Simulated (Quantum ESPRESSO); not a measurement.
# Simulated XPS, UPS and emission spectra of NbSi2, part 2 of 9

What would valence photoemission of NbSi2 look like, and what sets its shape?

Quantum ESPRESSO 7.5; DFT, PBE, plane waves, ultrasoft GBRV pseudopotentials, scalar-relativistic (the session's first sound run).

So far. Step 2 (The base run: self-consistent run): The run ends at a pressure of -0.03 GPa, with forces up to 0.078 eV/Å.

## 3. The base run: levels for the DOS

The levels for the density of states are solved on the fixed potential, without another SCF cycle.

File nscf.in:

```
&control
  calculation = 'nscf'
  prefix = 'pes'
  outdir = './tmp'
  pseudo_dir = './pp'
  verbosity = 'high'
/
&system
  ibrav = 0
  nat = 9
  ntyp = 2
  ecutwfc = 40.0
  ecutrho = 200.0
  occupations = 'smearing'
  nbnd = 54
  smearing = 'fd'
  degauss = 0.00367
/
&electrons
  conv_thr = 5.4e-08
  mixing_beta = 0.5
  electron_maxstep = 120
  diago_full_acc = .true.
/
ATOMIC_SPECIES
Nb 92.9064 nb_pbe_v1.uspp.F.UPF
Si 28.0850 si_pbe_v1.uspp.F.UPF
CELL_PARAMETERS angstrom
 4.819000000 0.000000000 0.000000000
 -2.409500000 4.173376421 0.000000000
 0.000000000 0.000000000 6.592000000
ATOMIC_POSITIONS crystal
Nb 0.000000000 0.500000000 0.166666667
Nb 0.500000000 0.500000000 0.833333333
Nb 0.500000000 0.000000000 0.500000000
Si 0.319800000 0.159900000 0.166666667
Si 0.159900000 0.840100000 0.833333333
Si 0.840100000 0.680200000 0.500000000
Si 0.680200000 0.840100000 0.166666667
Si 0.840100000 0.159900000 0.833333333
Si 0.159900000 0.319800000 0.500000000
K_POINTS automatic
12 12 8 0 0 0
```

On the command line:

```sh
$ OMP_NUM_THREADS=1 mpirun -n 4 pw.x -nk 4 -in nscf.in > nscf.out
```

Log:

```text
[banner, memory and clock lines left out]
Program PWSCF v.7.5 starts

          URL

     Atomic positions and unit cell read from directory:
     ./tmp/pes.save/

     Message from routine setup:
     using ibrav=0 with symmetry is DISCOURAGED, use correct ibrav instead

     G-vector sticks info

     bravais-lattice index     =            0
     lattice parameter (alat)  =       9.1066  a.u.
     unit-cell volume          =     894.6605 (a.u.)^3
     number of atoms/cell      =            9
     number of atomic types    =            2
     number of electrons       =        63.00
     number of Kohn-Sham states=           54
     kinetic-energy cutoff     =      40.0000  Ry
     charge density cutoff     =     200.0000  Ry
     Exchange-correlation= SLA  PW   PBE  PBE
                           (   1   4   3   4   0   0   0)

     celldm(1)=   9.106590  celldm(2)=   0.000000  celldm(3)=   0.000000
     celldm(4)=   0.000000  celldm(5)=   0.000000  celldm(6)=   0.000000

     crystal axes: (cart. coord. in units of alat)
               a(1) = (   1.000000   0.000000   0.000000 )
               a(2) = (  -0.500000   0.866025   0.000000 )
               a(3) = (   0.000000   0.000000   1.367919 )

     reciprocal axes: (cart. coord. in units 2 pi/alat)
               b(1) = (  1.000000  0.577350 -0.000000 )
               b(2) = (  0.000000  1.154701  0.000000 )
               b(3) = (  0.000000 -0.000000  0.731038 )

     PseudoPot. # 1 for Nb read from file:
     ./pp/nb_pbe_v1.uspp.F.UPF
     Pseudo is Ultrasoft + core correction, Zval = 13.0
     Generated by new atomic code, or converted to UPF format
     Using radial grid of  887 points,  6 beta functions with:
                l(1) =   0
                l(2) =   0
                l(3) =   1
                l(4) =   1
                l(5) =   2
                l(6) =   2
     Q(r) pseudized with  6 coefficients,  rinner =    1.000   1.000   1.000
                                                       1.000   1.000

     PseudoPot. # 2 for Si read from file:
     ./pp/si_pbe_v1.uspp.F.UPF
     Pseudo is Ultrasoft + core correction, Zval =  4.0
     Generated by new atomic code, or converted to UPF format
     Using radial grid of  899 points,  6 beta functions with:
                l(1) =   0
                l(2) =   0
                l(3) =   1
                l(4) =   1
                l(5) =   2
                l(6) =   2
     Q(r) pseudized with  8 coefficients,  rinner =    0.900   0.900   0.900
                                                       0.900   0.900

     atomic species   valence    mass     pseudopotential
     Nb               13.00    92.90640     Nb( 1.00)
     Si                4.00    28.08500     Si( 1.00)

     12 Sym. Ops. (no inversion) found ( 8 have fractional translation)

                                    s                        frac. trans.

      isym =  1     identity

 cryst.   s( 1) = (     1          0          0      )
                  (     0          1          0      )
                  (     0          0          1      )

 cart.    s( 1) = (  1.0000000  0.0000000  0.0000000 )
                  (  0.0000000  1.0000000  0.0000000 )
                  (  0.0000000  0.0000000  1.0000000 )

      isym =  2     180 deg rotation - cart. axis [0,0,1]

 cryst.   s( 2) = (    -1          0          0      )
                  (     0         -1          0      )
                  (     0          0          1      )

 cart.    s( 2) = ( -1.0000000  0.0000000  0.0000000 )
                  (  0.0000000 -1.0000000  0.0000000 )
                  (  0.0000000  0.0000000  1.0000000 )

      isym =  3     180 deg rotation - cart. axis [0,1,0]

 cryst.   s( 3) = (    -1          0          0      )
                  (     1          1          0      )
                  (     0          0         -1      )

 cart.    s( 3) = ( -1.0000000  0.0000000  0.0000000 )
                  (  0.0000000  1.0000000  0.0000000 )
                  (  0.0000000  0.0000000 -1.0000000 )

      isym =  4     180 deg rotation - cart. axis [1,0,0]

 cryst.   s( 4) = (     1          0          0      )
                  (    -1         -1          0      )
                  (     0          0         -1      )

 cart.    s( 4) = (  1.0000000  0.0000000  0.0000000 )
                  (  0.0000000 -1.0000000  0.0000000 )
                  (  0.0000000  0.0000000 -1.0000000 )

      isym =  5      60 deg rotation - cryst. axis [0,0,1]

 cryst.   s( 5) = (     1          1          0      )    f =(  0.0000000 )
                  (    -1          0          0      )       (  0.0000000 )
                  (     0          0          1      )       ( -0.3333333 )

 cart.    s( 5) = (  0.5000000 -0.8660254  0.0000000 )    f =(  0.0000000 )
                  (  0.8660254  0.5000000  0.0000000 )       (  0.0000000 )
                  (  0.0000000  0.0000000  1.0000000 )       ( -0.4559729 )

      isym =  6      60 deg rotation - cryst. axis [0,0,-1]

 cryst.   s( 6) = (     0         -1          0      )    f =(  0.0000000 )
                  (     1          1          0      )       (  0.0000000 )
                  (     0          0          1      )       (  0.3333333 )

 cart.    s( 6) = (  0.5000000  0.8660254  0.0000000 )    f =(  0.0000000 )
                  ( -0.8660254  0.5000000  0.0000000 )       (  0.0000000 )
                  (  0.0000000  0.0000000  1.0000000 )       (  0.4559729 )

      isym =  7     120 deg rotation - cryst. axis [0,0,1]

 cryst.   s( 7) = (     0          1          0      )    f =(  0.0000000 )
                  (    -1         -1          0      )       (  0.0000000 )
                  (     0          0          1      )       (  0.3333333 )

 cart.    s( 7) = ( -0.5000000 -0.8660254  0.0000000 )    f =(  0.0000000 )
                  (  0.8660254 -0.5000000  0.0000000 )       (  0.0000000 )
                  (  0.0000000  0.0000000  1.0000000 )       (  0.4559729 )

      isym =  8     120 deg rotation - cryst. axis [0,0,-1]

 cryst.   s( 8) = (    -1         -1          0      )    f =(  0.0000000 )
                  (     1          0          0      )       (  0.0000000 )
                  (     0          0          1      )       ( -0.3333333 )

 cart.    s( 8) = ( -0.5000000  0.8660254  0.0000000 )    f =(  0.0000000 )
                  ( -0.8660254 -0.5000000  0.0000000 )       (  0.0000000 )
                  (  0.0000000  0.0000000  1.0000000 )       ( -0.4559729 )

      isym =  9     180 deg rotation - cryst. axis [1,-1,0]

 cryst.   s( 9) = (     0         -1          0      )    f =(  0.0000000 )
[...]
cart.    s( 9) = (  0.5000000 -0.8660254  0.0000000 )    f =(  0.0000000 )
[...]
-16.3149 -16.3118 -16.2992 -16.2992   1.7372   4.8276   4.8276   8.2798
     8.6450   8.6450   9.0887   9.0887   9.8196  10.8294  10.8294  11.2207
    12.1770  12.1770  12.2264  12.2264  12.2489  12.4465  12.4465  13.3186
    15.1704  17.5351  17.6078  17.6581  17.6581  17.8337  18.0998  18.0998
    18.2661  18.2661  18.9061  18.9061  18.9457  19.2493  19.3035  19.3035
    19.7357  19.7357  20.2493  22.1688  22.1688  22.4290

     occupation numbers
     1.0000   1.0000   1.0000   1.0000   1.0000   1.0000   1.0000   1.0000
     1.0000   1.0000   1.0000   1.0000   1.0000   1.0000   1.0000   1.0000
     1.0000   1.0000   1.0000   1.0000   1.0000   1.0000   1.0000   1.0000
     1.0000   1.0000   1.0000   1.0000   1.0000   1.0000   1.0000   1.0000
     0.0000   0.0000   0.0000   0.0000   0.0000   0.0000   0.0000   0.0000
     0.0000   0.0000   0.0000   0.0000   0.0000   0.0000   0.0000   0.0000
     0.0000   0.0000   0.0000   0.0000   0.0000   0.0000

          k = 0.0000 0.0000 0.0914 (  3835 PWs)   bands (ev):

   -40.2587 -40.2295 -40.2189 -16.5214 -16.4920 -16.4714 -16.4321 -16.4260
   -16.3165 -16.3162 -16.3151 -16.2831   1.7955   4.2211   5.4324   8.3288
     8.4297   8.8918   8.9563   9.3469   9.8054  10.2085  10.8359  11.0687
    12.0031  12.2248  12.3169  12.4166  12.4677  12.5316  12.6504  13.2891
[...]
19.4912  20.5053  20.6429  21.9329  22.1156  22.7224

     occupation numbers
[...]
0.0000   0.0000   0.0000   0.0000   0.0000   0.0000

          k = 0.0000 0.0000 0.1828 (  3775 PWs)   bands (ev):

[...]
19.6203  21.0928  21.5426  21.8838  21.9156  21.9961

     occupation numbers
[...]
0.0000   0.0000   0.0000   0.0000   0.0000   0.0000

          k = 0.0000 0.0000 0.2741 (  3775 PWs)   bands (ev):

[...]
19.6931  20.8322  21.2955  21.7157  22.1482  22.4493

     occupation numbers
[...]
0.0000   0.0000   0.0000   0.0000   0.0000   0.0000

          k = 0.0000 0.0000-0.3655 (  3758 PWs)   bands (ev):

[...]
19.6958  20.3767  21.6597  21.6597  22.1088  22.1088

     occupation numbers
[...]
0.0000   0.0000   0.0000   0.0000   0.0000   0.0000

          k = 0.0000 0.0962 0.0000 (  3824 PWs)   bands (ev):

[...]
19.8222  19.9526  20.5619  21.7281  22.0137  22.6565

     occupation numbers
[...]
0.0000   0.0000   0.0000   0.0000   0.0000   0.0000

          k = 0.0000 0.0962 0.0914 (  3820 PWs)   bands (ev):

[...]
19.8498  20.3052  21.0381  21.5517  22.2654  22.6228

     occupation numbers
[...]
0.0000   0.0000   0.0000   0.0000   0.0000   0.0000

          k = 0.0000 0.0962 0.1828 (  3818 PWs)   bands (ev):

[...]
19.9126  20.9411  21.5218  21.7667  22.1440  22.3966

     occupation numbers
[...]
0.0000   0.0000   0.0000   0.0000   0.0000   0.0000

          k = 0.0000 0.0962 0.2741 (  3802 PWs)   bands (ev):

[...]
occupation numbers
[...]
k = 0.0000 0.0962-0.3655 (  3796 PWs)   bands (ev):

[...]
occupation numbers
[...]
k = 0.0000 0.1925 0.0000 (  3836 PWs)   bands (ev):

[...]
occupation numbers
[...]
k = 0.0000 0.1925 0.0914 (  3823 PWs)   bands (ev):

[...]
occupation numbers
[...]
k = 0.0000 0.1925 0.1828 (  3818 PWs)   bands (ev):

[...]
occupation numbers
[...]
k = 0.0000 0.1925 0.2741 (  3804 PWs)   bands (ev):

[...]
occupation numbers
[...]
k = 0.0000 0.1925-0.3655 (  3792 PWs)   bands (ev):

[...]
occupation numbers
[...]
k = 0.0000 0.2887 0.0000 (  3840 PWs)   bands (ev):

[...]
occupation numbers
[...]
k = 0.0000 0.2887 0.0914 (  3824 PWs)   bands (ev):

[...]
k = 0.0000 0.2887 0.1828 (  3818 PWs)   bands (ev):

[...]
k = 0.0000 0.2887 0.2741 (  3811 PWs)   bands (ev):

[...]
k = 0.0000 0.2887-0.3655 (  3810 PWs)   bands (ev):

[...]
k = 0.0000 0.3849-0.3655 (  3822 PWs)   bands (ev):

[...]
k = 0.0000 0.4811-0.3655 (  3824 PWs)   bands (ev):

[...]
k = 0.0000-0.5774 0.0000 (  3842 PWs)   bands (ev):

[...]
k = 0.0000-0.5774 0.0914 (  3814 PWs)   bands (ev):

[...]
k = 0.0000-0.5774 0.1828 (  3834 PWs)   bands (ev):

[...]
k = 0.0000-0.5774 0.2741 (  3848 PWs)   bands (ev):

[...]
k = 0.0000-0.5774-0.3655 (  3852 PWs)   bands (ev):

[...]
k = 0.0833 0.1443-0.3655 (  3802 PWs)   bands (ev):

[...]
k = 0.0833 0.2406-0.3655 (  3812 PWs)   bands (ev):

[...]
k = 0.0833 0.3368-0.3655 (  3812 PWs)   bands (ev):

[...]
k = 0.0833 0.4330-0.3655 (  3818 PWs)   bands (ev):

[...]
k = 0.0833 0.5292-0.3655 (  3826 PWs)   bands (ev):

[...]
k = 0.1667 0.2887-0.3655 (  3808 PWs)   bands (ev):

[...]
k = 0.1667 0.3849-0.3655 (  3814 PWs)   bands (ev):

[...]
k = 0.1667 0.4811 0.1828 (  3825 PWs)   bands (ev):

[...]
k = 0.1667 0.4811 0.2741 (  3824 PWs)   bands (ev):

[...]
occupation numbers
[...]
k = 0.1667 0.4811-0.3655 (  3822 PWs)   bands (ev):

[...]
occupation numbers
[...]
k = 0.1667 0.5774 0.0000 (  3823 PWs)   bands (ev):

[...]
occupation numbers
[...]
k = 0.1667 0.5774 0.0914 (  3832 PWs)   bands (ev):

[...]
occupation numbers
[...]
k = 0.1667 0.5774 0.1828 (  3816 PWs)   bands (ev):

[...]
20.8485  21.1973  21.7791  21.9084  22.3084  22.8049

     occupation numbers
[...]
0.0000   0.0000   0.0000   0.0000   0.0000   0.0000

          k = 0.1667 0.5774 0.2741 (  3822 PWs)   bands (ev):

[...]
20.9695  20.9874  21.7557  21.8110  22.1176  22.5591

     occupation numbers
[...]
0.0000   0.0000   0.0000   0.0000   0.0000   0.0000

          k = 0.1667 0.5774-0.3655 (  3820 PWs)   bands (ev):

[...]
20.6308  21.0221  21.4984  21.9388  22.2796  22.2984

     occupation numbers
[...]
0.0000   0.0000   0.0000   0.0000   0.0000   0.0000

          k = 0.2500 0.4330 0.0000 (  3831 PWs)   bands (ev):

[...]
21.3098  21.4127  21.5023  21.9212  22.5441  22.6390

     occupation numbers
[...]
0.0028   0.0000   0.0000   0.0000   0.0000   0.0000   0.0000   0.0000
     0.0000   0.0000   0.0000   0.0000   0.0000   0.0000   0.0000   0.0000
     0.0000   0.0000   0.0000   0.0000   0.0000   0.0000

          k = 0.2500 0.4330 0.0914 (  3826 PWs)   bands (ev):

   -40.2473 -40.2355 -40.2238 -16.5573 -16.5213 -16.4794 -16.4254 -16.3977
   -16.3503 -16.3210 -16.2973 -16.2582   3.2720   4.9247   5.1039   5.8872
     6.9636   7.7945   8.8717   9.0237  10.1072  10.8514  11.7467  11.9204
    12.0357  12.3245  12.5834  12.6909  12.8293  13.1776  14.1033  14.5834
    14.8602  15.7249  16.3706  16.5503  16.8134  17.0545  17.2621  17.6811
    17.7690  18.4420  18.8142  18.9578  19.3804  19.8121  20.2309  20.9074
    21.0253  21.3649  2
```

The job ended after 98 s (4 MPI ranks of Intel Xeon Platinum 8559C (Emerald Rapids), shared host).

This step gave:

- Fermi energy: 14.39 eV

[end of part 2 of 9]

[Logs are printed without paths, hosts, clocks, repeated set-up lines and the standing remarks that a program may print on its own settings, such as how far it seeks lower states.]

[Hosts, paths, dates, database ids (printed as entryN), source tags and the programs' standing remarks are cut or masked in the printed files.]

[Maps of the electrostatic potential energy from the unnamed code leave out the sawtooth potential of an applied field or a dipole correction, so their vacuum need not be flat; work functions include it.]

[Peak lists hold at most the 14 tallest peaks of each spectrum; further lines can be left out.]
